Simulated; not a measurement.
# Random alloy of the zinc-blende GaP-GaAs line, x = 0.25 (64 atoms): geometry optimisation

Wanted: the relaxed structure of random alloy of the zinc-blende GaP-GaAs line, x = 0.25 (64 atoms) and its electronic structure.

Calculated with an electronic-structure code; Kohn-Sham DFT, PBE, PAW (set soft_2), plane waves.

## Step 1: The starting structure

The cell holds 64 atoms: 32 Ga, 24 P and 8 As. Cell: a = 11.140 Å, b = 11.140 Å, c = 11.140 Å, α = 90.0°, β = 90.0°, γ = 90.0°. It derives from GaP (zinc-blende GaP-GaAs) and GaAs, repeated 2×2×2. Zinc-blende GaP-GaAs: 64 atoms, 8 of 32 P sites given to As at random, cell and internal coordinates interpolated linearly between the end members (Vegard's rule); not relaxed, displaced by a Gaussian of 0.02 Å. Lattice constants are starting values near those of PBE.

Before any run, some limits are plain. The host structure and its lattice constant were typed by rule, without a check against the phase diagram. Only the Γ point is sampled in the main run, in a cell whose shortest periodic width is 11 Å.

## Step 2: Single point at the start

The forces at the start show how far the geometry lies from a minimum of this functional.

Input file input.yaml:

```yaml
crystal:
  lattice:
    - [11.14, 0.0, 0.0]
    - [0.0, 11.14, 0.0]
    - [0.0, 0.0, 11.14]
  atoms:
    - { symbol: Ga, position: [0.99925, 0.9999, 0.99616] }
    - { symbol: P, position: [0.12794, 0.12178, 0.12349] }
    - { symbol: Ga, position: [0.0009, 0.24776, 0.2481] }
    - { symbol: P, position: [0.12337, 0.37599, 0.37912] }
    - { symbol: Ga, position: [0.25007, 0.99799, 0.25097] }
    - { symbol: P, position: [0.37393, 0.12497, 0.37711] }
    - { symbol: Ga, position: [0.24866, 0.25002, 0.99842] }
    - { symbol: P, position: [0.37472, 0.37546, 0.12322] }
    - { symbol: Ga, position: [0.99939, 0.99958, 0.49886] }
    - { symbol: P, position: [0.12287, 0.12245, 0.62472] }
    - { symbol: Ga, position: [0.99952, 0.25401, 0.74563] }
    - { symbol: As, position: [0.1252, 0.37567, 0.87744] }
    - { symbol: Ga, position: [0.2509, 0.99848, 0.75] }
    - { symbol: P, position: [0.37597, 0.12444, 0.87638] }
    - { symbol: Ga, position: [0.24665, 0.25311, 0.50263] }
    - { symbol: P, position: [0.3744, 0.3761, 0.62509] }
    - { symbol: Ga, position: [0.99851, 0.50016, 0.0018] }
    - { symbol: P, position: [0.12432, 0.62433, 0.12487] }
    - { symbol: Ga, position: [0.00078, 0.7523, 0.24886] }
    - { symbol: P, position: [0.12591, 0.87539, 0.37166] }
    - { symbol: Ga, position: [0.24925, 0.49976, 0.24993] }
    - { symbol: P, position: [0.37559, 0.62134, 0.37508] }
    - { symbol: Ga, position: [0.24878, 0.74742, 0.00094] }
    - { symbol: P, position: [0.37632, 0.87383, 0.12651] }
    - { symbol: Ga, position: [0.99932, 0.50012, 0.49803] }
    - { symbol: As, position: [0.12784, 0.62023, 0.62484] }
    - { symbol: Ga, position: [0.00125, 0.74635, 0.74966] }
    - { symbol: P, position: [0.12486, 0.87648, 0.87724] }
    - { symbol: Ga, position: [0.24927, 0.49751, 0.75245] }
    - { symbol: P, position: [0.37719, 0.62417, 0.87563] }
    - { symbol: Ga, position: [0.25069, 0.75102, 0.50037] }
    - { symbol: P, position: [0.37753, 0.87188, 0.62687] }
    - { symbol: Ga, position: [0.50068, 0.99961, 0.00211] }
    - { symbol: As, position: [0.62079, 0.12709, 0.12569] }
    - { symbol: Ga, position: [0.49797, 0.25078, 0.24945] }
    - { symbol: P, position: [0.62964, 0.3783, 0.37579] }
    - { symbol: Ga, position: [0.74871, 0.99895, 0.24942] }
    - { symbol: As, position: [0.87399, 0.12338, 0.37394] }
    - { symbol: Ga, position: [0.7495, 0.24907, 0.99875] }
    - { symbol: As, position: [0.87333, 0.37958, 0.12236] }
    - { symbol: Ga, position: [0.49817, 0.00078, 0.49942] }
    - { symbol: P, position: [0.62576, 0.12643, 0.62727] }
    - { symbol: Ga, position: [0.50135, 0.24822, 0.75199] }
    - { symbol: As, position: [0.62183, 0.37479, 0.87411] }
    - { symbol: Ga, position: [0.7481, 0.00106, 0.74967] }
    - { symbol: P, position: [0.87683, 0.12234, 0.87652] }
    - { symbol: Ga, position: [0.75089, 0.25023, 0.49745] }
    - { symbol: As, position: [0.87455, 0.37222, 0.62126] }
    - { symbol: Ga, position: [0.50589, 0.50174, 0.00322] }
    - { symbol: P, position: [0.62423, 0.62625, 0.12625] }
    - { symbol: Ga, position: [0.50108, 0.75001, 0.24959] }
    - { symbol: P, position: [0.62128, 0.8761, 0.37576] }
    - { symbol: Ga, position: [0.75201, 0.49951, 0.25313] }
    - { symbol: P, position: [0.8742, 0.62275, 0.37668] }
    - { symbol: Ga, position: [0.74916, 0.74775, 0.00022] }
    - { symbol: P, position: [0.87636, 0.87543, 0.12589] }
    - { symbol: Ga, position: [0.50738, 0.50147, 0.50275] }
    - { symbol: P, position: [0.62143, 0.62566, 0.62639] }
    - { symbol: Ga, position: [0.49935, 0.74843, 0.75071] }
    - { symbol: P, position: [0.62444, 0.87393, 0.87706] }
    - { symbol: Ga, position: [0.7524, 0.50054, 0.74918] }
    - { symbol: P, position: [0.87592, 0.62649, 0.87613] }
    - { symbol: Ga, position: [0.74739, 0.74939, 0.50064] }
    - { symbol: As, position: [0.87612, 0.87672, 0.62636] }
kpoints:
  mp_grid: { grid: [1, 1, 1] }
hamiltonian:
  xc: pbe
scf:
  occupations: { method: fermi_dirac, width: 0.025 }
output:
  forces: true
```

On the command line:

```sh
> dft run input.yaml --threads 4 --pin off --max-ram 8192MiB --backend cpu --events-out ev --progress --plain --runs-dir out
```

Numbers of over 12 decimals in the logs are rounded to 6 here.

Log:

```text
Engine: dft, x86_64-unknown-linux-gnu
Pseudopotentials: kind: paw
Pseudopotential: Ga, paw, valence charge 13, recommended cutoff 420 eV (normal), Ga.paw
Pseudopotential: P, paw, valence charge 5, recommended cutoff 420 eV (normal), P.paw
Pseudopotential: As, paw, valence charge 15, recommended cutoff 420 eV (normal), As.paw
Functional definition: PBE
  parameter kappa = 0.804
  parameter beta = 0.066725
  exchange = pbe_x(kappa = kappa, mu = beta*pi^2/3)
  correlation = pbe_c(beta = beta)
Crystal: 64 atoms, lattice volume = 1382.470 Å³
Basis set: ecut = 420 eV, 27081 PW (Γ), exchange–correlation on 150×150×150 points (8 copies of the dense FFT grid, shifted against one another)
Bands: 392, of which v1, the nominal top of the filled ones, is band 328 counted from 1 (327 counted from 0)
Symmetry: 1 space group operations
Space group: P1 (ITA 1), of the structure as read, at distance tolerance 1.1e-4 Å
k-points: 1
Non-local potential: Ga, projectors of the file, l = 0: 2, l = 1: 2, l = 2: 3, l = 3: 1
Non-local potential: P, projectors of the file, l = 0: 2, l = 1: 2, l = 2: 2
Non-local potential: As, projectors of the file, l = 0: 2, l = 1: 2, l = 2: 3, l = 3: 1
PAW form: soft (Blöchl's): semilocal exchange-correlation on the pseudo side does not see the compensation charge
PAW one-centre angular grid: Ga, 590 points (default); XC on 64 Gauss nodes
PAW one-centre angular grid: P, 110 points (default); XC on 64 Gauss nodes
PAW one-centre angular grid: As, 590 points (default); XC on 64 Gauss nodes
Initial density: superposition of atomic densities (neutral atoms: chi_scale 0, normalization atom), corrected by the library's trained network
Initial wavefunctions: pseudopotential atomic-orbital guess
Functional: x = pbe(κ = 0.804, μ = 0.219515), c = pbe(β = 0.066725)
SCF iter   1: F=—  HF=-178061.880339 eV  |F-HF|=—  |Δ(HF+E_count)|=         —  Δρ=1.75e-3  dr2=3.07e-2  ethr=1.77e-3  ⟨swp⟩=7.0  Hψ=1498  notcnv=0  defer=17
preconditioner: auto → Resta (q_TF=auto, 2.410 Å⁻¹)  ε∞=4.0  [insulator: Δε(μ)=1.159 eV  Ē_g=13.811 eV  σ=0.025 eV  W_gap=1.00  n_scr=340 (ndim 8)  ℏωp=24.0 eV  f_vac=0.033  D(μ)=0.00/eV (n_scr^D=0)  ε∞_Penn≈4.0]
SCF iter   2: F=—  HF=-178061.821061 eV  |F-HF|=—  |Δ(HF+E_count)|=   5.93e-2  Δρ=6.96e-4  dr2=8.23e-3  ethr=4.68e-6  ⟨swp⟩=3.0  Hψ=849  notcnv=0  defer=40
SCF iter   3: F=—  HF=-178061.821148 eV  |F-HF|=—  |Δ(HF+E_count)|=   8.77e-5  Δρ=4.56e-4  dr2=1.50e-3  ethr=1.25e-6  ⟨swp⟩=2.0  Hψ=667  notcnv=0  defer=28
automatic band count: iteration 3 solves 380 bands in place of 392: the levels show a gap, and the empty bands left out lie too high to hold charge; the band table lists the bands solved (type scf.n_extra_bands for more)
SCF iter   4: F=—  HF=-178061.820183 eV  |F-HF|=—  |Δ(HF+E_count)|=   9.66e-4  Δρ=1.45e-4  dr2=2.30e-4  ethr=2.29e-7  ⟨swp⟩=2.0  Hψ=627  notcnv=0  defer=28
SCF iter   5: F=—  HF=-178061.820222 eV  |F-HF|=—  |Δ(HF+E_count)|=   3.95e-5  Δρ=3.71e-5  dr2=2.12e-5  ethr=3.50e-8  ⟨swp⟩=2.0  Hψ=667  notcnv=0  defer=28
SCF iter   6: F=—  HF=-178061.819415 eV  |F-HF|=—  |Δ(HF+E_count)|=   8.07e-4  Δρ=2.06e-5  dr2=4.83e-6  ethr=3.23e-9  ⟨swp⟩=3.0  Hψ=668  notcnv=0  defer=28
SCF iter   7: F=—  HF=-178061.819415 eV  |F-HF|=—  |Δ(HF+E_count)|=   5.95e-7  Δρ=8.92e-6  dr2=7.90e-7  ethr=7.36e-10  ⟨swp⟩=3.0  Hψ=668  notcnv=0  defer=28
SCF iter   8: F=-178061.819416 eV  HF=-178061.819416 eV  |F-HF|=2.51e-8  |Δ(HF+E_count)|=   8.47e-7  Δρ=1.53e-6  dr2=7.50e-8  ethr=1.52e-11  ⟨swp⟩=3.0  Hψ=1451  notcnv=0
SCF 1 converged in 8 iterations: F = -178061.819416 eV  dr2 = 7.50e-8
  greatest PAW one-centre occupation: 0.999 electrons in one spin orbital (limit 2), on the As atom at site 47 (counted from 0), in its partial waves of l = 2
SCF converged after 8 iterations
Free energy (F): -178061.819416 eV
Harris-Foulkes:  -178061.819416 eV  (|F-HF|=2.51e-8)
Internal energy: -178061.819416 eV  (E = F + TS)
E sigma→0 (E₀):  -178061.819416 eV
Fermi energy:    7.573022 eV
--- Per-component energies (eV) ---
  E_band       = -4172.862073
  E_kinetic    = 6206.480605
  E_local      = -90096.852546  (includes V_loc(G=0)·N_el)
  E_nonlocal   = 9055.813755
  E_hartree    = 43064.805322
  E_xc         = -4307.638811
  E_vxc        = -3932.556692  (∫ρ·V_xc dr)
  E_paw        = -92019.012935  (= ΣΔE_a)
  E_vpaw       = -11535.344616  (= ΣTr[D̂ρ^β])
  E_aug_tail   = -0.003425  (compensation charges beyond the density's cutoff)
  E_ewald      = -49965.411382
  E_smearing   = -0.000000  (= −TS)
  E_closure    = -0.000000  (closes the sum)
  Σ components = -178061.819416   (vs F -178061.819416, Δ=0.00e0)
--- Forces (eV/Å), atoms counted from 1 ---
  atom   1  Ga     0.15664334    -0.08223278     0.48878137
  atom   2  P     -0.22892868     0.18525770     0.04490241
  atom   3  Ga     0.65658817     0.25890085    -0.07684244
  atom   4  P      0.04907330    -0.17202750    -0.69378966
  atom   5  Ga     0.28127217     0.16571376    -0.15843101
  atom   6  P     -0.17740700     0.24564248    -0.06365637
  atom   7  Ga     0.63916916    -0.55662726     0.56371557
  atom   8  P     -0.03488579     0.06965846     0.14166305
  atom   9  Ga     0.78924035    -0.07294504    -0.07730276
  atom  10  P      0.23430815     0.20063523     0.06009672
  atom  11  Ga     0.20817647    -1.21280085     0.54246258
  atom  12  As    -0.36215206    -0.09745847    -0.21563812
  atom  13  Ga     0.01946575     0.06767848     0.07245370
  atom  14  P     -0.11488116    -0.11276566    -0.14406368
[...]
atom  63  Ga    -0.21040938    -0.13568121    -0.26523213
  atom  64  As    -0.18254899    -0.40732859    -0.09400768
  max |Σ_I F_I| component: 7.51e-6 eV/Å
```

The job ended after 90 s (4 threads of Intel Xeon at 2.50GHz (Skylake/Cascade Lake), shared host; peak memory 1.8 GiB).

Read from the output:

```
free energy            : -178061.8194 eV
free energy per atom   : -2782.2159 eV/atom
SCF cycles             : 8
r.m.s. force component : 0.3517 eV/Å
longest force          : 1.345 eV/Å
Fermi energy           : 7.573 eV
```

The r.m.s. force component of 0.35 eV/Å sets the starting point.

Length of the force by element:

```
element  coordination  atoms  mean length of the force (eV/Å)  spread  least   most
     As           all      8                            0.526   0.185  0.160  0.842
     Ga           all     32                            0.651   0.309  0.101   1.34
      P           all     24                            0.404   0.173  0.152  0.717
```

## Step 3: Cell and atoms relaxed

The cell is relaxed with the atoms, since the starting lattice needn't suit this functional.

Edit input.yaml of step 2 so:

```diff
@@ -15 +15,5 @@
   forces: true
+relax:
+  f_tol: 0.04
+  max_steps: 150
+  cell: {}
```

Log:

```text
[...]
Crystal: 64 atoms, lattice volume = 1382.470 Å³
Basis set: ecut = 420 eV, 27081 PW (Γ), exchange–correlation on 150×150×150 points (8 copies of the dense FFT grid, shifted against one another)
Bands: 394, of which v1, the nominal top of the filled ones, is band 328 counted from 1 (327 counted from 0)
Symmetry: 1 space group operations
[...]
k-points: 1
[...]
SCF iter   1: F=—  HF=-178061.880012 eV  |F-HF|=—  |Δ(HF+E_count)|=         —  Δρ=1.75e-3  dr2=3.07e-2  ethr=1.77e-3  ⟨swp⟩=7.0  Hψ=1508  notcnv=0  defer=18
[...]
SCF iter   8: F=-178061.819416 eV  HF=-178061.819416 eV  |F-HF|=2.60e-8  |Δ(HF+E_count)|=   8.44e-7  Δρ=1.52e-6  dr2=7.49e-8  ethr=1.52e-11  ⟨swp⟩=3.0  Hψ=1464  notcnv=0
SCF 1 converged in 8 iterations: F = -178061.819416 eV  dr2 = 7.49e-8
[...]
relax step   1: F+E_penalty+E_count = -178061.81941628 eV  Δ(F+E_penalty+E_count) = +0.000e0 eV  max|allowed force component| = 1.213e0 eV/Å  Δτ_max = 0.0000 Å  P = +0.271 GPa  Ω = 1382.470 Å³  (8 SCF iters, dr2 threshold 1.00e-7 eV, accepted)
[...]
relax step   2: F+E_penalty+E_count = -178062.72111900 eV  Δ(F+E_penalty+E_count) = -9.017e-1 eV  max|allowed force component| = 2.351e-1 eV/Å  Δτ_max = 0.1134 Å  P = -0.022 GPa  Ω = 1384.138 Å³  energy of the carried Pulay correction = -3.638e-4 eV  (7 SCF iters, dr2 threshold 6.40e-6 eV, accepted)
[...]
relax step   3: F+E_penalty+E_count = -178062.77887051 eV  Δ(F+E_penalty+E_count) = -5.775e-2 eV  max|allowed force component| = 2.019e-2 eV/Å  Δτ_max = 0.0347 Å  P = -0.011 GPa  Ω = 1383.751 Å³  energy of the carried Pulay correction = -2.794e-4 eV  (6 SCF iters, dr2 threshold 3.45e-6 eV, accepted)
[...]
relax step   4: F+E_penalty+E_count = -178062.77975271 eV  Δ(F+E_penalty+E_count) = -8.822e-4 eV  max|allowed force component| = 2.594e-3 eV/Å  Δτ_max = 0.0046 Å  P = -0.004 GPa  Ω = 1383.627 Å³  energy of the carried Pulay correction = -2.525e-4 eV  (7 SCF iters, dr2 threshold 1.33e-8 eV, accepted)
[...]
relax step   5: F+E_penalty+E_count = -178062.77975269 eV  Δ(F+E_penalty+E_count) = +1.880e-8 eV  max|allowed force component| = 2.594e-3 eV/Å  Δτ_max = 0.0000 Å  P = -0.003 GPa  Ω = 1383.627 Å³  stress off target by 4.72e-3 GPa  SCF on the basis re-selected at this cell (its energy is not comparable with the rows above)  (4 SCF iters)
basis re-selected at this cell: Δ(F+E_penalty+E_count) = +1.880e-8 eV, ΔP = +0.001 GPa vs the last step (what re-selecting the basis moved, of the pressure what is left beyond the Pulay correction that the steps carried, after the strain that the cell walked since its last selection, [...]
SCF converged after 4 iterations
Free energy (F): -178062.779753 eV
[...]
Internal energy: -178062.779753 eV  (E = F + TS)
E sigma→0 (E₀):  -178062.779753 eV
Fermi energy:    7.562629 eV
[...]
--- Forces (eV/Å), atoms counted from 1 ---
  atom   1  Ga     0.00021770     0.00024579     0.00087445
  atom   2  P     -0.00145704     0.00082120     0.00028185
  atom   3  Ga     0.00103499    -0.00032074    -0.00076682
  atom   4  P      0.00102807    -0.00062354    -0.00005729
  atom   5  Ga    -0.00070660    -0.00029020     0.00045490
  atom   6  P      0.00021009    -0.00102648    -0.00105424
  atom   7  Ga    -0.00060566     0.00009860    -0.00023239
  atom   8  P      0.00001752     0.00011499     0.00076566
  atom   9  Ga     0.00054377     0.00009730    -0.00036206
  atom  10  P     -0.00076826    -0.00016575    -0.00061285
  atom  11  Ga     0.00056021    -0.00102062     0.00015671
  atom  12  As    -0.00069216     0.00025818     0.00048658
  atom  13  Ga     0.00126278    -0.00045896     0.00117524
  atom  14  P     -0.00078175     0.00163202     0.00066380
[...]
atom  63  Ga    -0.00027354    -0.00036357    -0.00055364
  atom  64  As    -0.00005626     0.00091725     0.00066012
  max |Σ_I F_I| component: 2.95e-6 eV/Å
--- Stress (GPa, compression-positive) ---
       -0.003540      -0.001332      -0.000210
       -0.001332      -0.002924       0.001018
       -0.000210       0.001018      -0.002650
  P = ⅓ Tr σ = -0.0030 GPa (-0.030 kbar)
--- Relaxed structure (4 steps of the walk, 4 accepted, 1 SCFs on fresh bases) ---
  F+E_penalty+E_count = -178062.77975269 eV   max|allowed force component| = 2.594e-3 eV/Å   (the final SCF, on the basis selected at the relaxed cell)
  cell:  # Å, volume = 1383.6272 Å³
    - [11.143104, -8.502624590623221e-5, -0.000195276]
    - [-8.502624590623221e-5, 11.143552, 0.000494875]
    - [-0.000195276, 0.000494875, 11.142670]
  atoms:
    - { symbol: Ga, position: [1.000819, 0.998814, 1.001341] }
    - { symbol: P, position: [0.127500, 0.122543, 0.125306] }
    - { symbol: Ga, position: [0.00748377, 0.249637, 0.249670] }
    - { symbol: P, position: [0.128265, 0.374906, 0.374224] }
[...]
- { symbol: As, position: [0.874112, 0.874676, 0.625866] }
```

Wall time 7.3 min (4 threads); peak memory 1.8 GiB; 7.7 min of CPU time.

Step by step:

```
step  energy less that of the first step (eV)  largest force component (eV/Å)  pressure (GPa)  volume (Å³)
   1                                   0.0000                          1.2128            0.27      1382.47
   2                                  -0.9017                          0.2351           -0.02      1384.14
   3                                  -0.9595                          0.0202           -0.01      1383.75
   4                                  -0.9603                          0.0026            0.00      1383.63
  5*                                  -0.9603                          0.0026            0.00      1383.63
```

Relaxation steps marked * repeat the geometry before them on a plane-wave basis chosen anew for their cell, so energy and pressure can jump there.

```
     cell as run  before   after  change
           a (Å)  11.140  11.143  +0.0 %
           b (Å)  11.140  11.144  +0.0 %
           c (Å)  11.140  11.143  +0.0 %
volume (Å³/atom)   21.60   21.62  +0.1 %
```

The atoms that moved most (Å, as changes of fractional coordinates times the final cell):

```
atom      dx      dy      dz  length
Ga11   0.014  -0.123   0.046   0.131
Ga49  -0.101   0.016   0.014   0.103
Ga47  -0.096  -0.008   0.028   0.100
Ga29   0.093   0.021  -0.028   0.099
Ga57  -0.094  -0.012  -0.023   0.098
 Ga7   0.061  -0.044   0.061   0.097
Ga27  -0.008   0.049   0.080   0.094
Ga33  -0.054  -0.047  -0.056   0.091
```

The relaxation changed the energy by -15.0 meV/atom, and atoms moved by 0.059 Å r.m.s., 0.13 Å at most.

[end of part 1 of 3]

[Logs are printed without paths, hosts, clocks, repeated set-up lines and the standing remarks that a program may print on its own settings, such as how far it seeks lower states.]

[Hosts, paths, dates, database ids (printed as entryN), source tags and the programs' standing remarks are cut or masked in the printed files.]
